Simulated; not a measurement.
# SiSe2 monolayer (2H): modes against biaxial strain in the plane of the sheet, part 2 of 2

Wanted: the shifts of the zone-centre modes of SiSe2 monolayer (2H) with strain.

DFT PBE, scalar-relativistic, plane waves, PAW; PAW set soft_1.

So far, highest optical mode at the zone centre (no LO-TO term) (cm⁻¹): step 5 (modes at rest) 356; step 7 (strain 5 %) 341.

### 8. A member of the series: biaxial strain of -3 % in the plane of the sheet

The cell takes a biaxial strain of -3 % in the plane of the sheet. The cell is held, and the atoms relax in it.

input.yaml

```yaml
crystal:
  lattice:
    - [3.3328362915, 0.0, 0.0]
    - [-1.6664181458, 2.8863208951, 0.0]
    - [0.0, 0.0, 30.46]
  atoms:
    - { symbol: Si, position: [0.3333333333, 0.6666666667, 0.3282994091] }
    - { symbol: Se, position: [0.6666666667, 0.3333333333, 0.3810185543] }
    - { symbol: Se, position: [0.6666666667, 0.3333333333, 0.2755802639] }
  periodic: [true, true, false]
kpoints:
  mp_grid: { grid: [15, 15, 1] }
hamiltonian:
  xc: pbe
  pseudopotentials: { kind: paw, paw: { folder: soft_1 } }
scf:
  occupations: { method: methfessel_paxton, width: 0.2 }
output:
  forces: true
  stress: true
  eigenvalues: true
relax:
  adjacent_minimum: "off"
  f_tol: 0.001
  max_steps: 60
```

The run is started by

```console
$ dft run input.yaml --threads 4 --pin off --max-ram 16384MiB --backend cpu --events-out ev --progress --plain --runs-dir out
```

Wall time 16 s (4 threads of Arm Neoverse V1, shared host); peak memory 0.62 GiB.

Relaxation path:

| step | energy less that of the first step (eV) | largest force component (eV/Å) |
| --- | --- | --- |
| 1 | 0.0000 | 0.1143 |
| 2 | -0.0009 | 0.0448 |
| 3 | -0.0011 | 0.0003 |
| 4 | -0.0011 | 0.0003 |

Forces are held to the 12 operations that the run works with; a distortion that breaks them can't arise in this run.

The relaxed structure:

```xyz
3
Lattice="3.3328 0.0000 0.0000 -1.6664 2.8863 0.0000 0.0000 0.0000 30.4600" Properties=species:S:1:pos:R:3
Si    0.0000    1.9242   10.0000
Se    1.6664    0.9621   11.6156
Se    1.6664    0.9621    8.3844
```

Numbers from this step:

| Item | Value |
| --- | --- |
| area per atom | 3.207 Å² |

The largest force component left is 0.27 meV/Å.

### 9. Modes of this member: biaxial strain of -3 % in the plane of the sheet

The zone-centre modes follow for biaxial strain of -3 % in the plane of the sheet.

input.yaml, the sections that differ from step 8:

```yaml
crystal:
  lattice:
    - [3.3328362915, 0.0, 0.0]
    - [-1.6664181458, 2.8863208951, 0.0]
    - [0.0, 0.0, 30.46]
  atoms:
    - { symbol: Si, position: [0.3333333333, 0.6666666667, 0.3282994091] }
    - { symbol: Se, position: [0.6666666667, 0.3333333333, 0.3813408541] }
    - { symbol: Se, position: [0.6666666667, 0.3333333333, 0.2752579641] }
  periodic: [true, true, false]
output:
  eigenvalues: true
phonons:
  method: dfpt
# kpoints, hamiltonian, scf: as in step 8
# relax: removed
```

It took 83 s on 4 threads; peak memory 1.6 GiB; 5.3 min of CPU time.

This step gave:

| Quantity | Value |
| --- | --- |
| sum-rule residual before enforcement | 2.17e-5 eV/Å² |
| highest optical mode at the zone centre (no LO-TO term) | 329.3 cm⁻¹ |
| lowest optical zone-centre mode | -76.44 cm⁻¹ |

Patterns of degenerate modes are one choice out of their space. Modes at Γ, with each element's share of the kinetic energy (negative means imaginary):

```csv
mode,frequency (cm⁻¹),symmetry,Si %,Se %
1,-76.4,E'',0,100
2,-76.4,E'',0,100
3,0.0,acoustic,15,85
4,0.0,acoustic,15,85
5,0.0,acoustic,15,85
6,198.9,A1',0,100
7,220.7,E',85,15
8,220.7,E',85,15
9,329.3,A2'',85,15
```

Displacements in mode 2 (-76.4 cm⁻¹), the largest set to 1:
```
Si1  0.00  0.00  0.00
Se2  1.00  0.39  0.00
Se3 -1.00 -0.39  0.00
```

Displacements in mode 9 (329.3 cm⁻¹), the largest set to 1:
```
Si1  0.00  0.00  1.00
Se2  0.00  0.00 -0.18
Se3  0.00  0.00 -0.18
```

The lowest optical mode is imaginary, 76.4i cm⁻¹, so the energy falls along it, and the highest lies at 329.3 cm⁻¹.

Between step 5 and this run (strain -3 %) the value for the highest optical mode at the zone centre (no LO-TO term) moves from 356 cm⁻¹ to 329 cm⁻¹ (-7 %).

### 10. All members side by side

The members are set side by side, also those not shown above.

Energies are extrapolated to zero smearing, and E0 is that at rest; imaginary frequencies occur in the series; the cell is clamped and the atoms are relaxed; all runs use 15×15×1 k points and Methfessel-Paxton smearing of 0.2 eV. State of the crystal along the series:

```
strain (%)  E - E0 (meV/atom)
        -3              20.62
        -2              9.474
        -1              2.438
         0                  0
         1              2.302
         2              9.208
         3              20.48
         4              35.93
         5              55.39
```

Optical modes are counted from below at rest and tracked from member to member by their patterns, and modes that stay within 0.3 cm⁻¹ of each other stand once; labels, where given, are those at rest; imaginary frequencies occur in the series; the cell is clamped and the atoms are relaxed; all runs use 15×15×1 k points and Methfessel-Paxton smearing of 0.2 eV. Optical modes along the series:

```csv
strain (%),optical mode 1 E'' (cm⁻¹),optical mode 2 E' (cm⁻¹),optical mode 3 A1' (cm⁻¹),optical mode 4 A2'' (cm⁻¹)
-3,-76.44,220.7,198.9,329.3
-2,-89.66,215.2,201.2,343.1
-1,-99.41,209.3,209,352
0,-106.7,202.1,216,355.9
1,-112.7,193.9,220.6,356.2
2,-118,185.1,223.6,354.4
3,-123.1,175.7,226.2,350.9
4,-128.1,165.6,227.3,345.9
5,-132.4,155.7,222.7,340.9
```

Value and slope at zero strain of a cubic (a lower polynomial where under five rows exist) through the rows within 2 % of rest. Slopes at rest:

```csv
mode,frequency (cm⁻¹),shift per percent of strain (cm⁻¹)
optical mode 2 E',202.1,-7.72
optical mode 3 A1',215.8,5.86
optical mode 4 A2'',355.9,1.84
```

### 11. Outcome

| Property | Result |
| --- | --- |
| members | 9 |
| highest optical mode at the zone centre (no LO-TO term), at rest | 355.9 cm⁻¹ |
| optical mode 2 E', shift per percent | -7.72 cm⁻¹ |
| optical mode 3 A1', shift per percent | 5.86 cm⁻¹ |
| optical mode 4 A2'', shift per percent | 1.84 cm⁻¹ |

**Reading.** Within 2 % of rest optical mode 3 A1' and optical mode 4 A2'' bend away from a straight line, so a single slope holds only near rest. The fastest shift in the table of slopes is -7.7 cm⁻¹ for each percent (optical mode 2 E'). A mode is imaginary at strain (%) -3, -2, -1, 0, 1, 2, 3, 4 and 5, where this structure is not a minimum. These are harmonic frequencies at zero temperature: anharmonic shifts, linewidths and thermal expansion are left out. With no gap, or one that is small against the smearing, the frequencies hang on the k mesh and the smearing, most of all near Kohn anomalies. A semilocal functional can close a gap that the real compound would have, so the metallic treatment may be an artefact of the level. The starting cell was built on a prototype and not taken from a measurement. Only the zone centre was solved, so an instability at another wavevector cannot show here.

[Logs are printed without paths, hosts, clocks, repeated set-up lines and the standing remarks that a program may print on its own settings, such as how far it seeks lower states.]

[Hosts, paths, dates, database ids (printed as entryN), source tags and the programs' standing remarks are cut or masked in the printed files.]
